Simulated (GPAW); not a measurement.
**3d dopants in Ge: moments across the series**

One atom of Ge is replaced by one 3d element after another. What moment does each carry?

Method: PBE; plane waves with GPAW's PAW setups, scalar-relativistic, in GPAW 26.7.0.

## (1) Set-up

The structure is tetragonal, space group P-42m (No. 111). The conventional cell has a = 11.316 Å, b = 11.316 Å, c = 5.658 Å, α = 90.00°, β = 90.00°, γ = 90.00°. Ti has 4 Ge at 2.45 Å nearest. Nearest to Ge lie 3 Ge at 2.45 Å and 1 Ti at 2.45 Å. Ge has 4 Ge at 2.45 Å nearest. Nearest to Ge lie 4 Ge at 2.45 Å. Nearest to Ge lie 4 Ge at 2.45 Å. Model cell: substitutional dopants on the host's lattice, its constants typed without a cited source, atoms not relaxed. Farther neighbours are not listed.

This is the first member shown.

## (2) The first member

This run shows input and output; the others differ as the table says.

order1.py

```python
import json
import numpy as np
from ase import Atoms
from ase.parallel import paropen, parprint
from gpaw import GPAW

atoms = Atoms(['Ti', 'Ge', 'Ge', 'Ge', 'Ge', 'Ge', 'Ge', 'Ge', 'Ge', 'Ge', 'Ge', 'Ge', 'Ge', 'Ge', 'Ge', 'Ge', 'Ge', 'Ge', 'Ge', 'Ge', 'Ge', 'Ge', 'Ge', 'Ge', 'Ge', 'Ge', 'Ge', 'Ge', 'Ge', 'Ge', 'Ge', 'Ge'],
    cell=[[11.316, 0.0, 0.0],
         [0.0, 11.316, 0.0],
         [0.0, 0.0, 5.658]],
    scaled_positions=[[0.0, 0.0, 0.0],
         [0.125, 0.125, 0.25],
         [0.0, 0.25, 0.5],
         [0.125, 0.375, 0.75],
         [0.25, 0.0, 0.5],
         [0.375, 0.125, 0.75],
         [0.25, 0.25, 0.0],
         [0.375, 0.375, 0.25],
         [0.0, 0.5, 0.0],
         [0.125, 0.625, 0.25],
         [0.0, 0.75, 0.5],
         [0.125, 0.875, 0.75],
         [0.25, 0.5, 0.5],
         [0.375, 0.625, 0.75],
         [0.25, 0.75, 0.0],
         [0.375, 0.875, 0.25],
         [0.5, 0.0, 0.0],
         [0.625, 0.125, 0.25],
         [0.5, 0.25, 0.5],
         [0.625, 0.375, 0.75],
         [0.75, 0.0, 0.5],
         [0.875, 0.125, 0.75],
         [0.75, 0.25, 0.0],
         [0.875, 0.375, 0.25],
         [0.5, 0.5, 0.0],
         [0.625, 0.625, 0.25],
         [0.5, 0.75, 0.5],
         [0.625, 0.875, 0.75],
         [0.75, 0.5, 0.5],
         [0.875, 0.625, 0.75],
         [0.75, 0.75, 0.0],
         [0.875, 0.875, 0.25]],
    pbc=True,
    magmoms=[1.0, 0.0, 0.0, 0.0, 0.0, 0.0, 0.0, 0.0, 0.0, 0.0, 0.0, 0.0, 0.0, 0.0, 0.0, 0.0, 0.0, 0.0, 0.0, 0.0, 0.0, 0.0, 0.0, 0.0, 0.0, 0.0, 0.0, 0.0, 0.0, 0.0, 0.0, 0.0])
atoms.calc = GPAW(mode={'name': 'pw', 'ecut': 450},
    xc='PBE',
    kpts={'size': (3, 3, 5), 'gamma': True},
    occupations={'name': 'fermi-dirac', 'width': 0.05},
    convergence={'density': 1e-05, 'energy': 1e-05},
    maxiter=200,
    mixer={'name': 'pulay', 'beta': 0.05, 'nmaxold': 6, 'weight': 50},
    symmetry={'tolerance': 1e-4},
    txt='order1.txt')
e = atoms.get_potential_energy(force_consistent=True)
res = {'free_energy': e, 'energy_sigma0': atoms.get_potential_energy(), 'fermi_energy': atoms.calc.get_fermi_level()}
res['moments'] = atoms.get_magnetic_moments().tolist()
res['total'] = atoms.get_magnetic_moment()
parprint('site moments (muB):', np.round(res['moments'], 3))
parprint(f"total moment: {res['total']:.3f} muB")
parprint(f'free energy: {e:.6f} eV')
atoms.calc.write('order1.gpw')
with paropen('results.json', 'w') as f:
    json.dump(res, f)
```

On the command line:

```bash
OMP_NUM_THREADS=1 mpirun -n 4 gpaw python order1.py > order1.log
```

Numbers of over 12 decimals in the logs are rounded to 6 here.

The log of the run:

```text
site moments (muB): [ 0. -0. -0. -0. -0. -0.  0. -0. -0. -0. -0. -0.  0. -0.  0. -0. -0. -0.
  0. -0. -0. -0.  0. -0. -0. -0.  0. -0.  0. -0.  0. -0.]
total moment: -0.000 muB
free energy: -144.437771 eV

--- order1.txt ---
Input parameters:
  mode=PW(ecut=450),
  convergence={'density': 1e-05, 'energy': 1e-05},
  kpts=MonkhorstPack(size=(3, 3, 5), gamma=True),
  maxiter=200,
  mixer=Pulay(name='pulay', nmaxold=6, beta=0.05, weight=50, sigma=0.015, g_ss=None),
  occupations=Occupations(name='fermi-dirac', width=0.05),
  symmetry=Symmetry(tolerance=0.0001),
  xc=XC(name='PBE')

Diagonalizing LCAO Hamiltonian
Converting LCAO to pw mode
        .---------------------------.
       /|                           |
      / |                           |
     /  |  Ge            Ge         |
    /   |       Ge            Ge    |
   /  Ge|           Ge              |
  /    Ge         Ge Ge         Ge  |
 *      .--Ge------------Ge---------.
 |     / Ge Ge         Ge Ge       /
 | Ge /      Ge  Ge        Ge     /
 |   Ge Ge    Ge   Ge Ge    Ge   /
 |  /Ge            Ge           /
 | /      Ge            Ge     /
 |/                           /
 Ti------------Ge------------*

Atoms  # Å, Bohr magnetons
|    | symbol |        x |        y |        z |    initial magnetic moments |
|----|--------|----------|----------|----------|-----------------------------|
|  0 |     Ti | 0.000000 | 0.000000 | 0.000000 | ( 0.0000,  0.0000,  1.0000) |
|  1 |     Ge | 1.414500 | 1.414500 | 1.414500 | ( 0.0000,  0.0000,  0.0000) |
|  2 |     Ge | 0.000000 | 2.829000 | 2.829000 | ( 0.0000,  0.0000,  0.0000) |
[...]
Entropy:          -0.007411
  Spinorbit:         0.000000
  ----------------------------
  Free energy:    -144.437771
  Extrapolated:   -144.434065

dipole moment: (-146.545206, -146.545206, -147.044370)  # |e|*Ang

Total magnetic moment: (0.000000, 0.000000, -0.000018)

Local magnetic moments
|        x |        y |         z |
|----------|----------|-----------|
| 0.000000 | 0.000000 |  0.000224 |  # Ti   0
| 0.000000 | 0.000000 | -0.000022 |  # Ge   1
| 0.000000 | 0.000000 | -0.000001 |  # Ge   2
| 0.000000 | 0.000000 | -0.000000 |  # Ge   3
| 0.000000 | 0.000000 | -0.000001 |  # Ge   4
[...]
| 0.000000 | 0.000000 |  0.000002 |  # Ge  28
| 0.000000 | 0.000000 | -0.000000 |  # Ge  29
| 0.000000 | 0.000000 |  0.000003 |  # Ge  30
| 0.000000 | 0.000000 | -0.000022 |  # Ge  31

Fermi level: 5.738
Eigenvalues  # (at kpt = [0.000, 0.000, 0.000])
| band index |      eig [eV] | occ [0-1] |      eig [eV] | occ [0-1] |
|------------|---------------|-----------|---------------|-----------|
|          0 |       -51.320 |     1.000 |       -51.320 |     1.000 |
|        ... |               |           |               |           |
|         60 |         4.364 |     1.000 |         4.364 |     1.000 |
|         61 |         4.471 |     1.000 |         4.471 |     1.000 |
|         62 |         4.508 |     1.000 |         4.508 |     1.000 |
|         63 |         4.668 |     1.000 |         4.668 |     1.000 |
[...]
|         73 |         6.793 |     0.000 |         6.793 |     0.000 |
|         74 |         6.860 |     0.000 |         6.860 |     0.000 |
|         75 |         6.898 |     0.000 |         6.898 |     0.000 |
|        ... |               |           |               |           |
|         86 |         8.269 |     0.000 |         8.269 |     0.000 |

Gap: 0.242 eV
Transition (v -> c):
  (s=1, k=0, n=67, [0.00, 0.00, 0.00]) -> (s=1, k=0, n=68, [0.00, 0.00, 0.00])
No difference between direct/indirect transitions

[key lines of the parts left out:]
Converged in 34 steps
```

The job ended after 9.3 min (4 MPI ranks of Arm Neoverse V1, shared host; peak memory 2.1 GiB; 37 min of CPU time).

After 34 cycles the seed has died away: no moment is left.

## (3) The series

All use a 3×3×5 mesh. Each dopant starts with a moment; a run without spin polarisation gives the energy that the moment gains.

```
dopant  moment in its sphere (μB)  net moment (μB a cell)  largest moment elsewhere (μB)  gain by spin polarisation (meV)
    Ti                      +0.00                    0.00                          -0.00                               -0
     V                      +1.49                    1.65                          -0.02                              244
    Cr                      +2.47                    2.06                          -0.05                              950
    Mn                      +3.19                    3.02                          -0.04                              884
    Fe                      +2.56                    2.77                          -0.02                               97
    Co                      +1.06                    1.00                          -0.01                               69
    Ni                      +0.00                    0.00                          +0.00                                0
    Cu                      +0.00                    0.00                          +0.00                               -0
```

## (4) Results

* largest net moment: 3.02 μB (Mn)
* within 0.02 of a whole number of μB: Mn 3.02, Co 1.00
* no settled moment: Ti, Ni, Cu

What this shows: The net moment is largest for Mn, 3.02 μB, and vanishes or is a mere residue for Ti, Ni and Cu. Mn and Co give a whole number of μB, as a fixed count of unpaired electrons does. Each dopant had one start, so another spin state can lie lower; in so small a cell the dopant levels widen into bands, and with the smearing this can quench a moment. The atoms were not relaxed, which can shift moments and couplings. Trends hold for the rows shown; the series may have further members. Spin–orbit coupling is left out.

[Logs and program files are shortened in this print: banners, set-up blocks, solver, clock and traceback lines can be left out without a mark of their own.]

[Logs are printed without paths, hosts, clocks, repeated set-up lines and the standing remarks that a program may print on its own settings, such as how far it seeks lower states.]

[Hosts, paths, dates, database ids (printed as entryN), source tags and the programs' standing remarks are cut or masked in the printed files.]

[Where a cell is said to come from a database of computed structures, the database is the Materials Project.]
